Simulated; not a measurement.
# Converging the field response of a SrHfO3 (001), SrO faces film

Which settings does the induced dipole of a SrHfO3 (001), SrO faces film need, and which can be cut?

Method: plane-wave DFT, PBE, built-in PAW, in the first sound run; inputs show where later runs differ.

This is a report of a sequence of runs, with most program output left out.

### 1. The structure

The cell holds 12 atoms: 3 Sr, 7 O and 2 Hf. Cell: a = 4.080 Å, b = 4.080 Å, c = 26.160 Å, α = 90.0°, β = 90.0°, γ = 90.0°. It derives from SrHfO3 (perovskite SrHfO3). Vacuum lies along c.

### 2. Single point, setting first choice

The first choice: the default cutoff of 420 eV, a 6×6×1 mesh, 18 Å of vacuum, 0.1 V/Å and a tight threshold. Each later run changes one input against this one; other functionals and files bring their own cutoffs.

Input file input.yaml:

```yaml
crystal:
  lattice:
    - [4.08, 0.0, 0.0]
    - [0.0, 4.08, 0.0]
    - [0.0, 0.0, 26.16]
  atoms:
    - { symbol: Sr, position: [0.0, 0.0, 0.3440366972] }
    - { symbol: O, position: [0.5, 0.5, 0.3440366972] }
    - { symbol: Hf, position: [0.5, 0.5, 0.4220183486] }
    - { symbol: O, position: [0.0, 0.5, 0.4220183486] }
    - { symbol: O, position: [0.5, 0.0, 0.4220183486] }
    - { symbol: Sr, position: [0.0, 0.0, 0.5] }
    - { symbol: O, position: [0.5, 0.5, 0.5] }
    - { symbol: Hf, position: [0.5, 0.5, 0.5779816514] }
    - { symbol: O, position: [0.0, 0.5, 0.5779816514] }
    - { symbol: O, position: [0.5, 0.0, 0.5779816514] }
    - { symbol: Sr, position: [0.0, 0.0, 0.6559633028] }
    - { symbol: O, position: [0.5, 0.5, 0.6559633028] }
kpoints:
  mp_grid: { grid: [6, 6, 1] }
hamiltonian:
  xc: pbe
scf:
  occupations: { method: fixed }
  convergence: { dr2_threshold: 1.0e-10 }
efield:
  axis: 3
  dipole_correction: true
  ramp_position: 0.97
  ramp_width: 0.06
  amplitude: 0.1
output:
  write_potential: true
  write_density: true
  volumetric_format: npy
```

Command:

```bash
$ dft run input.yaml --threads 2 --pin off --max-ram 3072MiB --backend cpu --events-out ev --progress --plain --runs-dir out
```

Wall time 49 s (2 threads of Intel Xeon at 2.10GHz (Emerald Rapids), shared host); peak memory 0.89 GiB; 80 s of CPU time.

This step gave:

| Property | Result |
| --- | --- |
| gap on the k-mesh | 1.970 eV |
| dipole along the normal | 0.08545 e·Å |
| equivalent conductor thickness p/(ε₀AE) | 9.289 Å |

Running mean over 4.08 Å of the planar mean, with the applied field; the ramp of the sawtooth is left out. Electron's electrostatic potential energy less the highest filled level against z:

z (Å), electron's electrostatic potential energy less the highest filled level (eV) and a bar from the least value:
```
        4       2.85 ###########################
        5       2.93 ###########################
        6       2.85 ###########################
        7       0.49 ###################
        8      -1.63 #############
        9      -3.63 ######
       10      -5.52 
       11      -5.54 
       12      -5.49 
       13      -5.46 
       14      -5.44 
       15      -5.45 
       16      -5.44 
       17      -4.01 #####
       18      -1.52 #############
       19       0.18 ##################
       20       3.24 ############################
       21       3.60 #############################
       22       3.72 ##############################
       23       3.82 ##############################
```

The dipole corresponds to a conductor 9.289 Å thick.

### 3. Run, box 26.2 Å

input.yaml: that of step 2 with these lines changed.

```diff
@@ -31,2 +31,4 @@
   amplitude: 0.1
+basis:
+  ecutwfc: "250 eV"
 output:
```

Run time: 18 s. Hardware: 2 threads; peak memory 0.55 GiB.

The dipole corresponds to a conductor 9.328 Å thick, +0.42 % from the first choice, at 0.34 times its CPU time.

### 4. Run, box 26.2 Å (run 2)

input.yaml: that of step 3 with these lines changed.

```diff
@@ -32,3 +32,3 @@
 basis:
-  ecutwfc: "250 eV"
+  ecutwfc: "330 eV"
 output:
```

The job ended after 31 s (2 threads; peak memory 0.7 GiB).

The dipole corresponds to a conductor 9.285 Å thick, -0.04 % from the first choice, at 0.67 times its CPU time.

### 5. Single point, box 26.2 Å

input.yaml: that of step 4 with these lines changed.

```diff
@@ -32,3 +32,3 @@
 basis:
-  ecutwfc: "330 eV"
+  ecutwfc: "600 eV"
 output:
```

The job ended after 92 s (2 threads; peak memory 1.3 GiB; 2.5 min of CPU time).

The dipole corresponds to a conductor 9.286 Å thick, -0.04 % from the first choice, at 1.9 times its CPU time.

### 6. Run, box 26.2 Å (run 3)

input.yaml: that of step 5 with these lines changed.

```diff
@@ -19,3 +19,3 @@
 kpoints:
-  mp_grid: { grid: [6, 6, 1] }
+  mp_grid: { grid: [1, 1, 1] }
 hamiltonian:
@@ -31,4 +31,2 @@
   amplitude: 0.1
-basis:
-  ecutwfc: "600 eV"
 output:
```

The job ended after 12 s (2 threads; peak memory 0.46 GiB).

The dipole corresponds to a conductor 11.368 Å thick, +22.39 % from the first choice, at 0.14 times its CPU time.

### 7. Run, box 26.2 Å (run 4)

input.yaml: that of step 6 with these lines changed.

```diff
@@ -19,3 +19,3 @@
 kpoints:
-  mp_grid: { grid: [1, 1, 1] }
+  mp_grid: { grid: [2, 2, 1] }
 hamiltonian:
```

Run time: 20 s. Hardware: 2 threads; peak memory 0.72 GiB.

The dipole corresponds to a conductor 9.538 Å thick, +2.68 % from the first choice, at 0.36 times its CPU time.

### 8. Single point, box 26.2 Å (run 2)

input.yaml: that of step 7 with these lines changed.

```diff
@@ -19,3 +19,3 @@
 kpoints:
-  mp_grid: { grid: [2, 2, 1] }
+  mp_grid: { grid: [3, 3, 1] }
 hamiltonian:
```

Elapsed: 14 s, on 2 threads; peak memory 0.69 GiB; 23 s of CPU time.

The dipole corresponds to a conductor 9.311 Å thick, +0.24 % from the first choice, at 0.28 times its CPU time.

### 9. Run, box 26.2 Å (run 5)

input.yaml: that of step 8 with these lines changed.

```diff
@@ -19,3 +19,3 @@
 kpoints:
-  mp_grid: { grid: [3, 3, 1] }
+  mp_grid: { grid: [12, 12, 1] }
 hamiltonian:
```

The job ended after 1.9 min (2 threads; peak memory 1.3 GiB).

The dipole corresponds to a conductor 9.290 Å thick, +0.01 % from the first choice, at 2.5 times its CPU time.

### 10. Single point, box 18.2 Å

The cell differs from the one that the last finished run ended in (c 26.160 → 18.160 Å).

input.yaml, the sections that differ from step 9:

```yaml
crystal:
  lattice:
    - [4.08, 0.0, 0.0]
    - [0.0, 4.08, 0.0]
    - [0.0, 0.0, 18.16]
  atoms:
    - { symbol: Sr, position: [0.0, 0.0, 0.2753303965] }
    - { symbol: O, position: [0.5, 0.5, 0.2753303965] }
    - { symbol: Hf, position: [0.5, 0.5, 0.3876651982] }
    - { symbol: O, position: [0.0, 0.5, 0.3876651982] }
    - { symbol: O, position: [0.5, 0.0, 0.3876651982] }
    - { symbol: Sr, position: [0.0, 0.0, 0.5] }
    - { symbol: O, position: [0.5, 0.5, 0.5] }
    - { symbol: Hf, position: [0.5, 0.5, 0.6123348018] }
    - { symbol: O, position: [0.0, 0.5, 0.6123348018] }
    - { symbol: O, position: [0.5, 0.0, 0.6123348018] }
    - { symbol: Sr, position: [0.0, 0.0, 0.7246696035] }
    - { symbol: O, position: [0.5, 0.5, 0.7246696035] }
kpoints:
  mp_grid: { grid: [6, 6, 1] }
# hamiltonian, scf, efield, output: as in step 9
```

It took 28 s on 2 threads; peak memory 0.7 GiB.

The dipole corresponds to a conductor 9.216 Å thick, -0.79 % from the first choice, at 0.57 times its CPU time.

### 11. Run, box 22.2 Å

The cell differs from the one that the last finished run ended in (c 18.160 → 22.160 Å).

input.yaml, the sections that differ from step 10:

```yaml
crystal:
  lattice:
    - [4.08, 0.0, 0.0]
    - [0.0, 4.08, 0.0]
    - [0.0, 0.0, 22.16]
  atoms:
    - { symbol: Sr, position: [0.0, 0.0, 0.3158844765] }
    - { symbol: O, position: [0.5, 0.5, 0.3158844765] }
    - { symbol: Hf, position: [0.5, 0.5, 0.4079422383] }
    - { symbol: O, position: [0.0, 0.5, 0.4079422383] }
    - { symbol: O, position: [0.5, 0.0, 0.4079422383] }
    - { symbol: Sr, position: [0.0, 0.0, 0.5] }
    - { symbol: O, position: [0.5, 0.5, 0.5] }
    - { symbol: Hf, position: [0.5, 0.5, 0.5920577617] }
    - { symbol: O, position: [0.0, 0.5, 0.5920577617] }
    - { symbol: O, position: [0.5, 0.0, 0.5920577617] }
    - { symbol: Sr, position: [0.0, 0.0, 0.6841155235] }
    - { symbol: O, position: [0.5, 0.5, 0.6841155235] }
# kpoints, hamiltonian, scf, efield, output: as in step 10
```

Wall time 36 s (2 threads); peak memory 0.8 GiB.

The dipole corresponds to a conductor 9.282 Å thick, -0.07 % from the first choice, at 0.74 times its CPU time.

### 12. Single point, box 34.2 Å

The cell differs from the one that the last finished run ended in (c 22.160 → 34.160 Å).

input.yaml, the sections that differ from step 11:

```yaml
crystal:
  lattice:
    - [4.08, 0.0, 0.0]
    - [0.0, 4.08, 0.0]
    - [0.0, 0.0, 34.16]
  atoms:
    - { symbol: Sr, position: [0.0, 0.0, 0.3805620609] }
    - { symbol: O, position: [0.5, 0.5, 0.3805620609] }
    - { symbol: Hf, position: [0.5, 0.5, 0.4402810304] }
    - { symbol: O, position: [0.0, 0.5, 0.4402810304] }
    - { symbol: O, position: [0.5, 0.0, 0.4402810304] }
    - { symbol: Sr, position: [0.0, 0.0, 0.5] }
    - { symbol: O, position: [0.5, 0.5, 0.5] }
    - { symbol: Hf, position: [0.5, 0.5, 0.5597189696] }
    - { symbol: O, position: [0.0, 0.5, 0.5597189696] }
    - { symbol: O, position: [0.5, 0.0, 0.5597189696] }
    - { symbol: Sr, position: [0.0, 0.0, 0.6194379391] }
    - { symbol: O, position: [0.5, 0.5, 0.6194379391] }
# kpoints, hamiltonian, scf, efield, output: as in step 11
```

Wall time 73 s (2 threads); peak memory 1.1 GiB; 1.9 min of CPU time.

The dipole corresponds to a conductor 9.285 Å thick, -0.04 % from the first choice, at 1.5 times its CPU time.

### 13. Run, box 26.2 Å (run 6)

input.yaml, the sections that differ from step 12:

```yaml
crystal:
  lattice:
    - [4.08, 0.0, 0.0]
    - [0.0, 4.08, 0.0]
    - [0.0, 0.0, 26.16]
  atoms:
    - { symbol: Sr, position: [0.0, 0.0, 0.3440366972] }
    - { symbol: O, position: [0.5, 0.5, 0.3440366972] }
    - { symbol: Hf, position: [0.5, 0.5, 0.4220183486] }
    - { symbol: O, position: [0.0, 0.5, 0.4220183486] }
    - { symbol: O, position: [0.5, 0.0, 0.4220183486] }
    - { symbol: Sr, position: [0.0, 0.0, 0.5] }
    - { symbol: O, position: [0.5, 0.5, 0.5] }
    - { symbol: Hf, position: [0.5, 0.5, 0.5779816514] }
    - { symbol: O, position: [0.0, 0.5, 0.5779816514] }
    - { symbol: O, position: [0.5, 0.0, 0.5779816514] }
    - { symbol: Sr, position: [0.0, 0.0, 0.6559633028] }
    - { symbol: O, position: [0.5, 0.5, 0.6559633028] }
efield:
  axis: 3
  dipole_correction: true
  ramp_position: 0.97
  ramp_width: 0.06
  amplitude: 0.005
# kpoints, hamiltonian, scf, output: as in step 12
```

It took 41 s on 2 threads; peak memory 0.89 GiB; 65 s of CPU time.

The dipole corresponds to a conductor 9.283 Å thick, -0.06 % from the first choice, at 0.81 times its CPU time.

### 14. Single point, box 26.2 Å (run 3)

input.yaml: that of step 13 with these lines changed.

```diff
@@ -30,3 +30,3 @@
   ramp_width: 0.06
-  amplitude: 0.005
+  amplitude: 0.03
 output:
```

Run time: 43 s. Hardware: 2 threads; peak memory 0.9 GiB.

The dipole corresponds to a conductor 9.284 Å thick, -0.06 % from the first choice, at 0.88 times its CPU time.

### 15. Single point, box 26.2 Å (run 4)

input.yaml: that of step 14 with these lines changed.

```diff
@@ -30,3 +30,3 @@
   ramp_width: 0.06
-  amplitude: 0.03
+  amplitude: 0.3
 output:
```

Run time: 38 s. Hardware: 2 threads; peak memory 0.9 GiB.

The dipole corresponds to a conductor 9.342 Å thick, +0.58 % from the first choice, at 0.84 times its CPU time.

### 16. Run, box 26.2 Å (run 7)

input.yaml: that of step 15 with these lines changed.

```diff
@@ -24,3 +24,3 @@
   occupations: { method: fixed }
-  convergence: { dr2_threshold: 1.0e-10 }
+  convergence: { dr2_threshold: 0.0001 }
 efield:
@@ -30,3 +30,3 @@
   ramp_width: 0.06
-  amplitude: 0.3
+  amplitude: 0.1
 output:
```

Wall time 31 s (2 threads); peak memory 0.89 GiB; 55 s of CPU time.

The dipole corresponds to a conductor 9.331 Å thick, +0.46 % from the first choice, at 0.69 times its CPU time.

### 17. Single point, box 26.2 Å (run 5)

input.yaml: that of step 16 with these lines changed.

```diff
@@ -24,3 +24,3 @@
   occupations: { method: fixed }
-  convergence: { dr2_threshold: 0.0001 }
+  convergence: { dr2_threshold: 1.0e-06 }
 efield:
```

It took 34 s on 2 threads; peak memory 0.89 GiB.

The dipole corresponds to a conductor 9.291 Å thick, +0.02 % from the first choice, at 0.73 times its CPU time.

### 18. Run, box 26.2 Å (run 8)

input.yaml: that of step 17 with these lines changed.

```diff
@@ -24,3 +24,3 @@
   occupations: { method: fixed }
-  convergence: { dr2_threshold: 1.0e-06 }
+  convergence: { dr2_threshold: 1.0e-08 }
 efield:
```

Run time: 34 s. Hardware: 2 threads; peak memory 0.89 GiB.

The dipole corresponds to a conductor 9.290 Å thick, +0.01 % from the first choice, at 0.71 times its CPU time.

### 19. Run, box 26.2 Å (run 9)

This step: plane-wave DFT, LDA, built-in PAW.

input.yaml: that of step 18 with these lines changed.

```diff
@@ -21,6 +21,6 @@
 hamiltonian:
-  xc: pbe
+  xc: lda
 scf:
   occupations: { method: fixed }
-  convergence: { dr2_threshold: 1.0e-08 }
+  convergence: { dr2_threshold: 1.0e-10 }
 efield:
```

Elapsed: 36 s, on 2 threads; peak memory 0.87 GiB; 64 s of CPU time.

The dipole corresponds to a conductor 9.232 Å thick, -0.61 % from the first choice, at 0.80 times its CPU time.

### 20. Run, box 26.2 Å (run 10)

This step: plane-wave DFT, PBE, norm-conserving.

input.yaml: that of step 19 with these lines changed.

```diff
@@ -21,3 +21,4 @@
 hamiltonian:
-  xc: lda
+  xc: pbe
+  pseudopotentials: { kind: nc }
 scf:
```

Elapsed: 2.6 min, on 2 threads; peak memory 2.4 GiB; 4.8 min of CPU time.

The dipole corresponds to a conductor 9.285 Å thick, -0.04 % from the first choice, at 3.6 times its CPU time.

### 21. Run, box 26.2 Å (run 11)

This step: plane-wave DFT, PBE, JTH PAW.

input.yaml: that of step 20 with these lines changed.

```diff
@@ -22,3 +22,3 @@
   xc: pbe
-  pseudopotentials: { kind: nc }
+  pseudopotentials: { kind: paw, source: jth }
 scf:
```

Wall time 3.7 min (2 threads); peak memory 2.5 GiB.

The dipole corresponds to a conductor 9.234 Å thick, -0.59 % from the first choice, at 3.6 times its CPU time.

### 22. Comparing the runs

Times are for 2 threads of Intel Xeon at 2.10GHz (Emerald Rapids), shared host. The series side by side:

| no. | setting | equivalent conductor thickness p/(ε₀AE) (Å) | time | memory (GiB) |
| --- | --- | --- | --- | --- |
| 1 | first choice | 9.289 | 49 s | 0.89 |
| 2 | cutoff 250 eV | 9.328 | 18 s | 0.55 |
| 3 | cutoff 330 eV | 9.285 | 31 s | 0.70 |
| 4 | cutoff 600 eV | 9.286 | 92 s | 1.3 |
| 5 | mesh 1x1 | 11.37 | 12 s | 0.46 |
| 6 | mesh 2x2 | 9.538 | 20 s | 0.72 |
| 7 | mesh 3x3 | 9.311 | 14 s | 0.69 |
| 8 | mesh 12x12 | 9.290 | 1.9 min | 1.3 |
| 9 | vacuum 10 Å | 9.216 | 28 s | 0.70 |
| 10 | vacuum 14 Å | 9.282 | 36 s | 0.8 |
| 11 | vacuum 26 Å | 9.285 | 73 s | 1.1 |
| 12 | field 0.005 V/Å | 9.283 | 41 s | 0.89 |
| 13 | field 0.03 V/Å | 9.284 | 43 s | 0.90 |
| 14 | field 0.3 V/Å | 9.342 | 38 s | 0.90 |
| 15 | SCF threshold 1e-04 eV | 9.331 | 31 s | 0.89 |
| 16 | SCF threshold 1e-06 eV | 9.291 | 34 s | 0.89 |
| 17 | SCF threshold 1e-08 eV | 9.290 | 34 s | 0.89 |
| 18 | LDA, built-in PAW (420 eV) | 9.232 | 36 s | 0.87 |
| 19 | PBE, norm-conserving (1240 eV) | 9.285 | 2.6 min | 2.4 |
| 20 | PBE, JTH PAW (1380 eV) | 9.234 | 3.7 min | 2.5 |

### 23. Outcome

- equivalent conductor thickness, first choice: 9.289 Å
- equivalent conductor thickness, cutoff 600 eV: 9.286 Å
- equivalent conductor thickness, mesh 1x1: 11.37 Å
- equivalent conductor thickness, mesh 2x2: 9.538 Å
- equivalent conductor thickness, vacuum 26 Å: 9.285 Å
- equivalent conductor thickness, LDA, built-in PAW (420 eV): 9.232 Å

The first choice gives 9.29 Å. Numerical settings off by more than 1 % against it: mesh 1x1 (+22.4 %) and mesh 2x2 (+2.7 %). The cheapest single change that stays within 0.5 % is mesh 3x3, at 28 % of the CPU time. Functionals and files move it by -0.6 % (LDA, built-in PAW (420 eV)), under 0.1 % (PBE, norm-conserving (1240 eV)) and -0.6 % (PBE, JTH PAW (1380 eV)). The film is symmetric and its atoms are held, so the dipole is the electronic response to the field alone. Times of a few seconds on a shared host rank the settings only roughly. In 1 run of the series (vacuum 10 Å) the program warns that electrons reach the sawtooth's ramp, which makes dipole and work function less sure.

[Logs are printed without paths, hosts, clocks, repeated set-up lines and the standing remarks that a program may print on its own settings, such as how far it seeks lower states.]

[Hosts, paths, dates, database ids (printed as entryN), source tags and the programs' standing remarks are cut or masked in the printed files.]

[Maps of the electrostatic potential energy from the program leave out the sawtooth potential of an applied field or a dipole correction, so their vacuum need not be flat; planar profiles and work functions include it.]
